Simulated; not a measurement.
# TaAgB in the AlB2 type: lattice stability ahead of a resistivity run

The plan: relax TaAgB in the AlB2 type, check its phonons, and, if the lattice is stable, compute its Eliashberg function and ρ(T).

Calculated with an electronic-structure code; DFT PBE, scalar-relativistic, plane waves, PAW; PAW set soft_1.

The structure was built from a prototype and need not be the compound's stable phase.

**1. Set-up**

Symmetry: P-6m2, No. 187, hexagonal system. The conventional cell has a = 3.595 Å, b = 3.595 Å, c = 3.774 Å, α = 90.00°, β = 90.00°, γ = 120.00°. Ta has 6 B at 2.81 Å and 6 Ag at 2.81 Å nearest. Nearest to B lie 3 Ag at 2.08 Å and 6 Ta at 2.81 Å. Nearest to Ag lie 3 B at 2.08 Å and 6 Ta at 2.81 Å. Farther neighbours are not listed.

**2. Relaxing cell and atoms**

Lattice constant and positions set the bands and the force constants, so the cell is relaxed first.

File input.yaml:

```yaml
crystal:
  lattice:
    - [3.59465, 0.0, 0.0]
    - [-1.79733, 3.11306, 0.0]
    - [0.0, 0.0, 3.77439]
  atoms:
    - { symbol: Ta, position: [0.0, 0.0, 0.0] }
    - { symbol: B, position: [0.33333333, 0.66666667, 0.5] }
    - { symbol: Ag, position: [0.66666667, 0.33333333, 0.5] }
kpoints:
  mp_grid: { grid: [9, 9, 8] }
hamiltonian:
  xc: pbe
  pseudopotentials: { kind: paw, paw: { folder: soft_1 } }
scf:
  occupations: { method: gaussian, width: 0.1 }
output:
  forces: true
  stress: true
  eigenvalues: true
relax:
  adjacent_minimum: "off"
  f_tol: 0.005
  max_steps: 80
  cell: { stress_tol: 0.05 }
```

Command:

```sh
$ dft run input.yaml --threads 4 --pin off --max-ram 12288MiB --backend cpu --events-out ev --progress --plain --runs-dir out
```

Numbers of over 12 decimals in the logs are rounded to 6 here.

What it wrote:

```text
Engine: dft, aarch64-unknown-linux-gnu
Pseudopotentials: kind: paw
Pseudopotential: Ta, paw, valence charge 13, recommended cutoff 420 eV (normal), soft_1/Ta.paw
Pseudopotential: B, paw, valence charge 3, recommended cutoff 420 eV (normal), soft_1/B.paw
Pseudopotential: Ag, paw, valence charge 19, recommended cutoff 420 eV (normal), soft_1/Ag.paw
Functional definition: PBE
  parameter kappa = 0.804
  parameter beta = 0.066725
  exchange = pbe_x(kappa = kappa, mu = beta*pi^2/3)
  correlation = pbe_c(beta = beta)
Crystal: 3 atoms, lattice volume = 42.237 Å³
Basis set: ecut = 420 eV, 805 PW (Γ), exchange–correlation on 50×50×54 points (8 copies of the dense FFT grid, shifted against one another)
Bands: 22, of which v1, the nominal top of the filled ones, is band 18 counted from 1 (17 counted from 0)
Symmetry: 12 space group operations
Space group: P-6m2 (ITA 187), of the structure as read, at distance tolerance 3.5e-5 Å
k-points: 60 of 648 (time reversal used)
Non-local potential: Ta, projectors of the file, l = 0: 3, l = 1: 2, l = 2: 2, l = 3: 1
Non-local potential: B, projectors of the file, l = 0: 2, l = 1: 2, l = 2: 1
Non-local potential: Ag, projectors of the file, l = 0: 3, l = 1: 2, l = 2: 2, l = 3: 1
PAW form: soft (Blöchl's): semilocal exchange-correlation on the pseudo side does not see the compensation charge
PAW one-centre angular grid: Ta, 590 points (default); XC on 64 Gauss nodes
PAW one-centre angular grid: B, 110 points (default); XC on 64 Gauss nodes
PAW one-centre angular grid: Ag, 590 points (default); XC on 64 Gauss nodes
Initial density: superposition of atomic densities (chi_scale 0.1, normalization cell, long waves kept (reshape's long-wave potential 0.00 eV rms))
Initial wavefunctions: pseudopotential atomic-orbital guess
Functional: x = pbe(κ = 0.804, μ = 0.219515), c = pbe(β = 0.066725)
SCF iter   1: F=—  HF=-17681.602013 eV  |F-HF|=—  |Δ(HF+E_count)|=         —  Δρ=2.01e-1  dr2=2.20e1  ethr=3.10e-3  ⟨swp⟩=4.0  Hψ=4807  notcnv=0
preconditioner: auto → Kerker (q_TF=auto, 2.644 Å⁻¹)  [metal: Δε(μ)=0.028 eV  Ē_g=6.736 eV  σ=0.100 eV  W_gap=0.16  n_scr=20 (ndim 8)  ℏωp=24.9 eV  f_vac=0.000  D(μ)=1.71/eV (n_scr^D=20)]
SCF iter   2: F=—  HF=-17678.513878 eV  |F-HF|=—  |Δ(HF+E_count)|=    3.09e0  Δρ=8.05e-2  dr2=4.15e0  ethr=3.10e-3  ⟨swp⟩=2.0  Hψ=3111  notcnv=0  defer=9
SCF iter   3: F=—  HF=-17677.687839 eV  |F-HF|=—  |Δ(HF+E_count)|=   8.26e-1  Δρ=2.15e-2  dr2=3.70e-1  ethr=3.10e-3  ⟨swp⟩=2.0  Hψ=2403  notcnv=0  defer=12
SCF iter   4: F=—  HF=-17677.597965 eV  |F-HF|=—  |Δ(HF+E_count)|=   8.99e-2  Δρ=4.23e-3  dr2=1.11e-2  ethr=1.06e-3  ⟨swp⟩=2.0  Hψ=2066  notcnv=0  defer=12
SCF iter   5: F=—  HF=-17677.595061 eV  |F-HF|=—  |Δ(HF+E_count)|=   2.90e-3  Δρ=6.12e-4  dr2=1.87e-4  ethr=3.17e-5  ⟨swp⟩=1.7  Hψ=1837  notcnv=0  defer=12
SCF iter   6: F=—  HF=-17677.595031 eV  |F-HF|=—  |Δ(HF+E_count)|=   2.98e-5  Δρ=1.83e-4  dr2=1.66e-5  ethr=5.33e-7  ⟨swp⟩=2.2  Hψ=1968  notcnv=0  defer=12
SCF iter   7: F=—  HF=-17677.595027 eV  |F-HF|=—  |Δ(HF+E_count)|=   4.01e-6  Δρ=3.41e-5  dr2=4.91e-7  ethr=4.74e-8  ⟨swp⟩=2.1  Hψ=1724  notcnv=0  defer=12
SCF iter   8: F=-17677.595027 eV  HF=-17677.595027 eV  |F-HF|=1.76e-8  |Δ(HF+E_count)|=   1.29e-8  Δρ=7.75e-6  dr2=3.34e-8  ethr=2.86e-10  ⟨swp⟩=6.1  Hψ=5628  notcnv=0
SCF 1 converged in 8 iterations: F = -17677.595027 eV  dr2 = 3.34e-8
  greatest PAW one-centre occupation: 1.002 electrons in one spin orbital (limit 2), on the Ag atom at site 2 (counted from 0), in its partial waves of l = 0
relax step   1: F+E_penalty+E_count = -17677.59502716 eV  Δ(F+E_penalty+E_count) = +0.000e0 eV  max|allowed force component| = 9.252e-17 eV/Å  Δτ_max = 0.0000 Å  P = +2.887 GPa  Ω = 42.237 Å³  (8 SCF iters, dr2 threshold 1.00e-7 eV, accepted)
Crystal: 3 atoms, lattice volume = 41.735 Å³
Basis set: ecut = 420 eV, 817 PW (Γ), exchange–correlation on 50×50×54 points (8 copies of the dense FFT grid, shifted against one another)
Initial density: handed on by an earlier stage of this run
Initial wavefunctions: those handed on with the density
iter 1 solved again at ethr=2.39e-5 eV; its pass at ethr=3.10e-3 eV (dr2=8.36e-3 eV) is discarded
SCF iter   1: F=—  HF=-17677.785851 eV  |F-HF|=—  |Δ(HF+E_count)|=         —  Δρ=4.86e-3  dr2=8.50e-3  ethr=2.39e-5  ⟨swp⟩=1.9  Hψ=7051  notcnv=0
preconditioner: auto → Kerker (q_TF=auto, 2.649 Å⁻¹)  [metal: Δε(μ)=0.037 eV  Ē_g=7.857 eV  σ=0.100 eV  W_gap=0.20  n_scr=20 (ndim 8)  ℏωp=25.1 eV  f_vac=0.000  D(μ)=1.39/eV (n_scr^D=8)]
SCF iter   2: F=—  HF=-17677.784390 eV  |F-HF|=—  |Δ(HF+E_count)|=   1.46e-3  Δρ=2.82e-3  dr2=3.02e-3  ethr=2.39e-5  ⟨swp⟩=1.0  Hψ=1321  notcnv=0
SCF iter   3: F=—  HF=-17677.783625 eV  |F-HF|=—  |Δ(HF+E_count)|=   7.65e-4  Δρ=4.68e-4  dr2=1.22e-4  ethr=8.64e-6  ⟨swp⟩=2.6  Hψ=2077  notcnv=0
SCF iter   4: F=—  HF=-17677.783616 eV  |F-HF|=—  |Δ(HF+E_count)|=   9.25e-6  Δρ=1.60e-4  dr2=1.26e-5  ethr=3.50e-7  ⟨swp⟩=2.0  Hψ=1852  notcnv=0
SCF iter   5: F=—  HF=-17677.783614 eV  |F-HF|=—  |Δ(HF+E_count)|=   2.03e-6  Δρ=9.66e-5  dr2=3.36e-6  ethr=3.60e-8  ⟨swp⟩=2.0  Hψ=2128  notcnv=0
SCF iter   6: F=-17677.783613 eV  HF=-17677.783613 eV  |F-HF|=4.84e-8  |Δ(HF+E_count)|=   7.69e-7  Δρ=1.98e-5  dr2=1.56e-7  ethr=8.57e-10  ⟨swp⟩=3.0  Hψ=5161  notcnv=0
SCF 2 converged in 6 iterations: F = -17677.783613 eV  dr2 = 1.56e-7
relax step   2: F+E_penalty+E_count = -17677.78361278 eV  Δ(F+E_penalty+E_count) = -1.886e-1 eV  max|allowed force component| = 1.172e-16 eV/Å  Δτ_max = 0.0000 Å  P = +3.364 GPa  Ω = 41.735 Å³  energy of the carried Pulay correction = +1.402e-4 eV  (6 SCF iters, dr2 threshold 3.00e-7 eV, accepted)
Crystal: 3 atoms, lattice volume = 42.204 Å³
Basis set: ecut = 420 eV, 827 PW (Γ), exchange–correlation on 50×50×54 points (8 copies of the dense FFT grid, shifted against one another)
iter 1 solved again at ethr=1.87e-4 eV; its pass at ethr=3.10e-3 eV (dr2=6.53e-2 eV) is discarded
SCF iter   1: F=—  HF=-17677.898333 eV  |F-HF|=—  |Δ(HF+E_count)|=         —  Δρ=1.07e-2  dr2=6.60e-2  ethr=1.87e-4  ⟨swp⟩=1.0  Hψ=6886  notcnv=0
preconditioner: auto → none  [metal: Δε(μ)=0.014 eV  Ē_g=7.742 eV  σ=0.100 eV  W_gap=0.08  n_scr=8 (ndim 8)  ℏωp=24.9 eV  f_vac=0.000  D(μ)=1.57/eV (n_scr^D=8)]
SCF iter   2: F=—  HF=-17677.881465 eV  |F-HF|=—  |Δ(HF+E_count)|=   1.69e-2  Δρ=3.02e-3  dr2=2.97e-3  ethr=1.87e-4  ⟨swp⟩=2.0  Hψ=1997  notcnv=0
SCF iter   3: F=—  HF=-17677.881134 eV  |F-HF|=—  |Δ(HF+E_count)|=   3.30e-4  Δρ=1.02e-3  dr2=2.19e-4  ethr=8.48e-6  ⟨swp⟩=2.2  Hψ=1793  notcnv=0
[...]
relax step   5: F+E_penalty+E_count = -17677.88910871 eV  Δ(F+E_penalty+E_count) = -2.943e-3 eV  max|allowed force component| = 2.467e-16 eV/Å  Δτ_max = 0.0000 Å  P = +0.665 GPa  Ω = 41.717 Å³  energy of the carried Pulay correction = -1.851e-4 eV  (6 SCF iters, dr2 threshold 3.00e-7 eV, accepted)
relax step   6: F+E_penalty+E_count = -17677.89743680 eV  Δ(F+E_penalty+E_count) = -8.328e-3 eV  max|allowed force component| = 1.633e-16 eV/Å  Δτ_max = 0.0000 Å  P = -0.036 GPa  Ω = 41.750 Å³  energy of the carried Pulay correction = -3.112e-4 eV  (6 SCF iters, dr2 threshold 3.00e-7 eV, accepted)
relax step   7: F+E_penalty+E_count = -17677.93458594 eV  Δ(F+E_penalty+E_count) = -3.715e-2 eV  max|allowed force component| = 1.419e-16 eV/Å  Δτ_max = 0.0000 Å  P = +0.465 GPa  Ω = 41.399 Å³  energy of the carried Pulay correction = -2.857e-4 eV  (6 SCF iters, dr2 threshold 3.00e-7 eV, accepted)
relax step   8: F+E_penalty+E_count = -17677.88907569 eV  Δ(F+E_penalty+E_count) = +4.551e-2 eV  max|allowed force component| = 1.357e-16 eV/Å  Δτ_max = 0.0000 Å  P = +1.468 GPa  Ω = 41.091 Å³  energy of the carried Pulay correction = -2.531e-4 eV  (6 SCF iters, dr2 threshold 3.00e-7 eV, rejected (line search))
relax step   9: F+E_penalty+E_count = -17677.93563793 eV  Δ(F+E_penalty+E_count) = -1.052e-3 eV  max|allowed force component| = 9.252e-17 eV/Å  Δτ_max = 0.0000 Å  P = -0.097 GPa  Ω = 41.491 Å³  energy of the carried Pulay correction = -3.811e-4 eV  (7 SCF iters, accepted)
relax step  10: F+E_penalty+E_count = -17677.93565684 eV  Δ(F+E_penalty+E_count) = -1.891e-5 eV  max|allowed force component| = 8.635e-17 eV/Å  Δτ_max = 0.0000 Å  P = -0.007 GPa  Ω = 41.473 Å³  energy of the carried Pulay correction = -3.681e-4 eV  (6 SCF iters, dr2 threshold 2.51e-8 eV, accepted)
relax step  11: F+E_penalty+E_count = -17677.94285289 eV  Δ(F+E_penalty+E_count) = -7.196e-3 eV  max|allowed force component| = 1.234e-16 eV/Å  Δτ_max = 0.0000 Å  P = +0.145 GPa  Ω = 41.473 Å³  stress off target by 2.61e-1 GPa  SCF on the basis re-selected at this cell (its energy is not comparable with the rows above)  (6 SCF iters)
relax step  12: F+E_penalty+E_count = -17677.94293361 eV  Δ(F+E_penalty+E_count) = -8.072e-5 eV  max|allowed force component| = 8.809e-17 eV/Å  Δτ_max = 0.0000 Å  P = +0.001 GPa  Ω = 41.497 Å³  energy of the carried Pulay correction = -3.108e-5 eV  (6 SCF iters, dr2 threshold 1.70e-7 eV, accepted)
iter 1 solved again at ethr=1.01e-8 eV; its pass at ethr=3.10e-3 eV (dr2=3.54e-6 eV) is discarded
SCF iter   1: F=—  HF=-17677.942995 eV  |F-HF|=—  |Δ(HF+E_count)|=         —  Δρ=1.77e-5  dr2=4.39e-9  ethr=1.01e-8  ⟨swp⟩=3.0  Hψ=8697  notcnv=0
preconditioner: auto → none  [insulator: Δε(μ)=0.131 eV  Ē_g=7.721 eV  σ=0.100 eV  W_gap=0.60  n_scr=8 (ndim 8)  ℏωp=25.1 eV  f_vac=0.000  D(μ)=0.84/eV (n_scr^D=6)  ε∞_Penn≈11.6]
SCF iter   2: F=—  HF=-17677.942964 eV  |F-HF|=—  |Δ(HF+E_count)|=   3.03e-5  Δρ=8.83e-6  dr2=1.08e-9  ethr=1.26e-11  ⟨swp⟩=2.4  Hψ=2405  notcnv=0
SCF iter   3: F=—  HF=-17677.942964 eV  |F-HF|=—  |Δ(HF+E_count)|=   6.73e-8  Δρ=9.49e-7  dr2=1.40e-10  ethr=3.09e-12  ⟨swp⟩=2.0  Hψ=1883  notcnv=0
iter 4 did not close the SCF: its close was put off for the readings that it lacked (scf_convergence_deferred on its scf_iter line)
SCF iter   4: F=-17677.942964 eV  HF=-17677.942964 eV  |F-HF|=1.09e-11  |Δ(HF+E_count)|=  5.71e-10  Δρ=1.88e-7  dr2=9.72e-12  ethr=1.00e-12  ⟨swp⟩=1.2  Hψ=1331  notcnv=0
iter 5 did not close the SCF: its close was put off for the readings that it lacked (scf_convergence_deferred on its scf_iter line)
SCF iter   5: F=-17677.942964 eV  HF=-17677.942964 eV  |F-HF|=1.09e-11  |Δ(HF+E_count)|=  2.18e-11  Δρ=1.89e-8  dr2=6.60e-14  ethr=1.00e-12  ⟨swp⟩=1.0  Hψ=1320  notcnv=0
iter 6 did not close the SCF: its close was put off for the readings that it lacked (scf_convergence_deferred on its scf_iter line)
SCF iter   6: F=-17677.942964 eV  HF=-17677.942964 eV  |F-HF|=3.64e-12  |Δ(HF+E_count)|=  3.64e-12  Δρ=4.67e-9  dr2=4.75e-15  ethr=1.00e-12  ⟨swp⟩=1.0  Hψ=1320  notcnv=0
iter 7 did not close the SCF: its close was put off for the readings that it lacked (scf_convergence_deferred on its scf_iter line)
SCF iter   7: F=-17677.942964 eV  HF=-17677.942964 eV  |F-HF|=3.64e-12  |Δ(HF+E_count)|=  3.64e-12  Δρ=1.18e-9  dr2=4.45e-16  ethr=1.00e-12  ⟨swp⟩=1.0  Hψ=1320  notcnv=0
SCF iter   8: F=-17677.942964 eV  HF=-17677.942964 eV  |F-HF|=3.64e-12  |Δ(HF+E_count)|=  3.64e-12  Δρ=2.53e-10  dr2=1.42e-17  ethr=1.00e-12  ⟨swp⟩=2.0  Hψ=3193  notcnv=0
SCF 13 converged in 8 iterations: F = -17677.942964 eV  dr2 = 1.42e-17
relax step  13: F+E_penalty+E_count = -17677.94296432 eV  Δ(F+E_penalty+E_count) = -3.071e-5 eV  max|allowed force component| = 8.809e-17 eV/Å  Δτ_max = 0.0000 Å  P = +0.001 GPa  Ω = 41.497 Å³  stress off target by 1.70e-2 GPa  SCF on the basis re-selected at this cell (its energy is not comparable with the rows above)  (8 SCF iters)
basis re-selected at this cell: Δ(F+E_penalty+E_count) = -3.071e-5 eV, ΔP = -0.000 GPa vs the last step (what re-selecting the basis moved, of the pressure what is left beyond the Pulay correction that the steps carried, after the strain that the cell walked since its last selection, with what the two solves' SCF thresholds leave and, on support functions, any second-order correction that the steps lacked; it is no m [...]
SCF converged after 8 iterations
Free energy (F): -17677.942964 eV
Harris-Foulkes:  -17677.942964 eV  (|F-HF|=3.64e-12)
Internal energy: -17677.938769 eV  (E = F + TS)
E sigma→0 (E₀):  -17677.940867 eV
Entropy (-TS):   -0.004196 eV (-1.399 meV/atom)
Fermi energy:    17.903404 eV
--- Per-component energies (eV) ---
  E_band       = -351.537741
  E_kinetic    = 901.477848
  E_local      = -3065.843272  (includes V_loc(G=0)·N_el)
  E_nonlocal   = 26.700481
  E_hartree    = 1429.238931
  E_xc         = -512.400641
  E_vxc        = -472.922355  (∫ρ·V_xc dr)
  E_paw        = -12334.235039  (= ΣΔE_a)
  E_vpaw       = -599.428746  (= ΣTr[D̂ρ^β])
  E_aug_tail   = 0.000441  (compensation charges beyond the density's cutoff)
  E_ewald      = -4122.877518
  E_smearing   = -0.004196  (= −TS)
  E_closure    = 0.000000  (closes the sum)
  Σ components = -17677.942964   (vs F -17677.942964, Δ=0.00e0)
--- Forces (eV/Å), atoms counted from 1 ---
  atom   1  Ta     0.00000000    -0.00000000     0.00000000
  atom   2  B     -0.00000000    -0.00000000     0.00000000
  atom   3  Ag     0.00000000     0.00000000    -0.00000000
  max |Σ_I F_I| component: 9.77e-17 eV/Å
--- Stress (GPa, compression-positive) ---
       -0.007677       0.000000      -0.000000
        0.000000      -0.007677       0.000000
       -0.000000       0.000000       0.017044
  P = ⅓ Tr σ = 0.0006 GPa (0.006 kbar)
--- Band table (eV; the first three rows and the last of 60) ---
  k-point 0: bands = [... 14 lower, 15.4938, 15.4938, 15.8899, 20.2066, 20.2066, 20.3104, 20.4913, 22.3793]
  k-point 1: bands = [... 14 lower, 15.8201, 15.8201, 16.2635, 19.2609, 19.5338, 19.5338, 20.7875, 22.8485]
  k-point 2: bands = [... 14 lower, 16.2631, 16.6673, 16.6673, 18.6614, 18.6614, 18.8469, 21.0035, 22.4264]
  k-point 59: bands = [... 14 lower, 14.4919, 15.0396, 15.8047, 16.3753, 20.2109, 20.9971, 21.5081, 21.6135]
--- Relaxed structure (11 steps of the walk, 10 accepted, 2 SCFs on fresh bases) ---
  F+E_penalty+E_count = -17677.94296432 eV   max|allowed force component| = 8.809e-17 eV/Å   (the final SCF, on the basis selected at the relaxed cell)
  cell:  # Å, volume = 41.4971 Å³
    - [3.981121, 3.1971130917268877e-6, 0]
    - [-1.990563, 3.447750, 0]
    - [0, 0, 3.023268]
  atoms:
    - { symbol: Ta, position: [0, 0, 0] }
    - { symbol: B, position: [0.333333, 0.666667, 0.5] }
    - { symbol: Ag, position: [0.666667, 0.333333, 0.5] }
```

The job ended after 23 s (4 threads of Arm Neoverse V1, shared host; peak memory 0.42 GiB; 86 s of CPU time).

Relaxation path:

```csv
step,energy less that of the first step (eV),largest force component (eV/Å),pressure (GPa),volume (Å³)
1,0.0000,0.0000,2.89,42.24
2,-0.1886,0.0000,3.36,41.74
3,-0.2861,0.0000,-1.00,42.20
4,-0.2911,0.0000,1.56,41.58
5,-0.2941,0.0000,0.67,41.72
6,-0.3024,0.0000,-0.04,41.75
7,-0.3396,0.0000,0.46,41.40
8,-0.2940,0.0000,1.47,41.09
9,-0.3406,0.0000,-0.10,41.49
10,-0.3406,0.0000,-0.01,41.47
11*,-0.3478,0.0000,0.15,41.47
12,-0.3479,0.0000,0.00,41.50
13*,-0.3479,0.0000,0.00,41.50
```

Relaxation steps marked * repeat the geometry before them on a plane-wave basis chosen anew for their cell, so energy and pressure can jump there. Relaxation step 8 was tried and not accepted.

Forces are held to the 12 operations that the run works with; a distortion that breaks them can't arise in this run.

```csv
cell as run,before,after,change
a (Å),3.595,3.981,+10.8 %
b (Å),3.595,3.981,+10.8 %
c (Å),3.774,3.023,-19.9 %
volume (Å³/atom),14.08,13.83,-1.8 %
```

The relaxed structure:

```xyz
3
Lattice="3.9811 0.0000 0.0000 -1.9906 3.4478 0.0000 0.0000 0.0000 3.0233" Properties=species:S:1:pos:R:3 pbc="T T T"
Ta    0.0000    0.0000    0.0000
B     0.0000    2.2985    1.5116
Ag    1.9906    1.1493    1.5116
```

This step gave:

```yaml
pressure: 5.63e-4 GPa
volume_per_atom: 13.83 Å³/atom
metallic_on_mesh: yes
gap_on_the_k_mesh: 0 eV
```

The largest force is now zero by symmetry and the largest stress component 0.017 GPa.

**3. Relaxing tightly for phonons**

No force is left; the cell is relaxed once more with another smearing and tight thresholds.

input.yaml, the sections that differ from step 2:

```yaml
crystal:
  lattice:
    - [3.9811208128, 3.1971e-06, 0.0]
    - [-1.9905631752, 3.4477501609, 0.0]
    - [0.0, 0.0, 3.0232678575]
  atoms:
    - { symbol: Ta, position: [0.0, 0.0, 0.0] }
    - { symbol: B, position: [0.3333333333, 0.6666666667, 0.5] }
    - { symbol: Ag, position: [0.6666666667, 0.3333333333, 0.5] }
kpoints:
  mp_grid: { grid: [9, 9, 10] }
scf:
  occupations: { method: methfessel_paxton, width: 0.2 }
relax:
  adjacent_minimum: "off"
  f_tol: 0.001
  max_steps: 60
  cell: { stress_tol: 0.01 }
# hamiltonian, output: as in step 2
```

What it wrote:

```text
[the first part of the log is left out]
  E_vxc        = -472.944103  (∫ρ·V_xc dr)
  E_paw        = -12334.197192  (= ΣΔE_a)
  E_vpaw       = -599.371263  (= ΣTr[D̂ρ^β])
  E_aug_tail   = 0.000442  (compensation charges beyond the density's cutoff)
  E_ewald      = -4124.010054
  E_smearing   = 0.001217  (= −TS)
  E_closure    = 0.000000  (closes the sum)
  Σ components = -17677.943412   (vs F -17677.943412, Δ=0.00e0)
[...]
--- Stress (GPa, compression-positive) ---
        0.001054      -0.000000      -0.000000
       -0.000000       0.001054      -0.000000
       -0.000000      -0.000000       0.000980
  P = ⅓ Tr σ = 0.0010 GPa (0.010 kbar)
--- Band table (eV; the first three rows and the last of 72) ---
[...]
--- Relaxed structure (4 steps of the walk, 4 accepted, 1 SCFs on fresh bases) ---
[...]
cell:  # Å, volume = 41.4909 Å³
    - [3.969587, 3.1878546166176582e-6, 0]
    - [-1.984796, 3.437761, 1.7686934838689507e-19]
    - [0, 1.5509343514008622e-19, 3.040409]
  atoms:
    - { symbol: Ta, position: [0, 0, 0] }
    - { symbol: B, position: [0.333333, 0.666667, 0.500000] }
    - { symbol: Ag, position: [0.666667, 0.333333, 0.500000] }
```

Run time: 10 s. Hardware: 4 threads; peak memory 0.42 GiB.

The steps of the relaxation:

```csv
step,energy less that of the first step (eV),largest force component (eV/Å),pressure (GPa),volume (Å³)
1,0.0000,0.0000,-0.10,41.50
2,-0.0006,0.0000,-0.54,41.61
3,-0.0009,0.0000,0.14,41.46
4,-0.0009,0.0000,0.00,41.49
5,-0.0009,0.0000,0.00,41.49
```

The log counts 1 steps on a newly chosen plane-wave basis, not all of them marked here; energy and pressure can jump at such steps.

```csv
"conventional cell, symmetrised",before,after,change
a (Å),3.981,3.970,-0.3 %
b (Å),3.981,3.970,-0.3 %
c (Å),3.023,3.040,+0.6 %
volume (Å³/atom),13.83,13.83,-0.0 %
```

Final coordinates:

```
Ta B Ag
1.0
     3.96959    0.00000    0.00000
    -1.98480    3.43776    0.00000
     0.00000    0.00000    3.04041
Ta B Ag
1 1 1
Direct
  0.00000 0.00000 0.00000
  0.33333 0.66667 0.50000
  0.66667 0.33333 0.50000
```

This step gave:

* pressure: 0.001029 GPa

The largest force is now zero by symmetry and the largest stress component 0.0011 GPa, small enough for phonons.

(Continued in part 2 of 2.)

[Logs are printed without paths, hosts, clocks, repeated set-up lines and the standing remarks that a program may print on its own settings, such as how far it seeks lower states.]

[Hosts, paths, dates, database ids (printed as entryN), source tags and the programs' standing remarks are cut or masked in the printed files.]
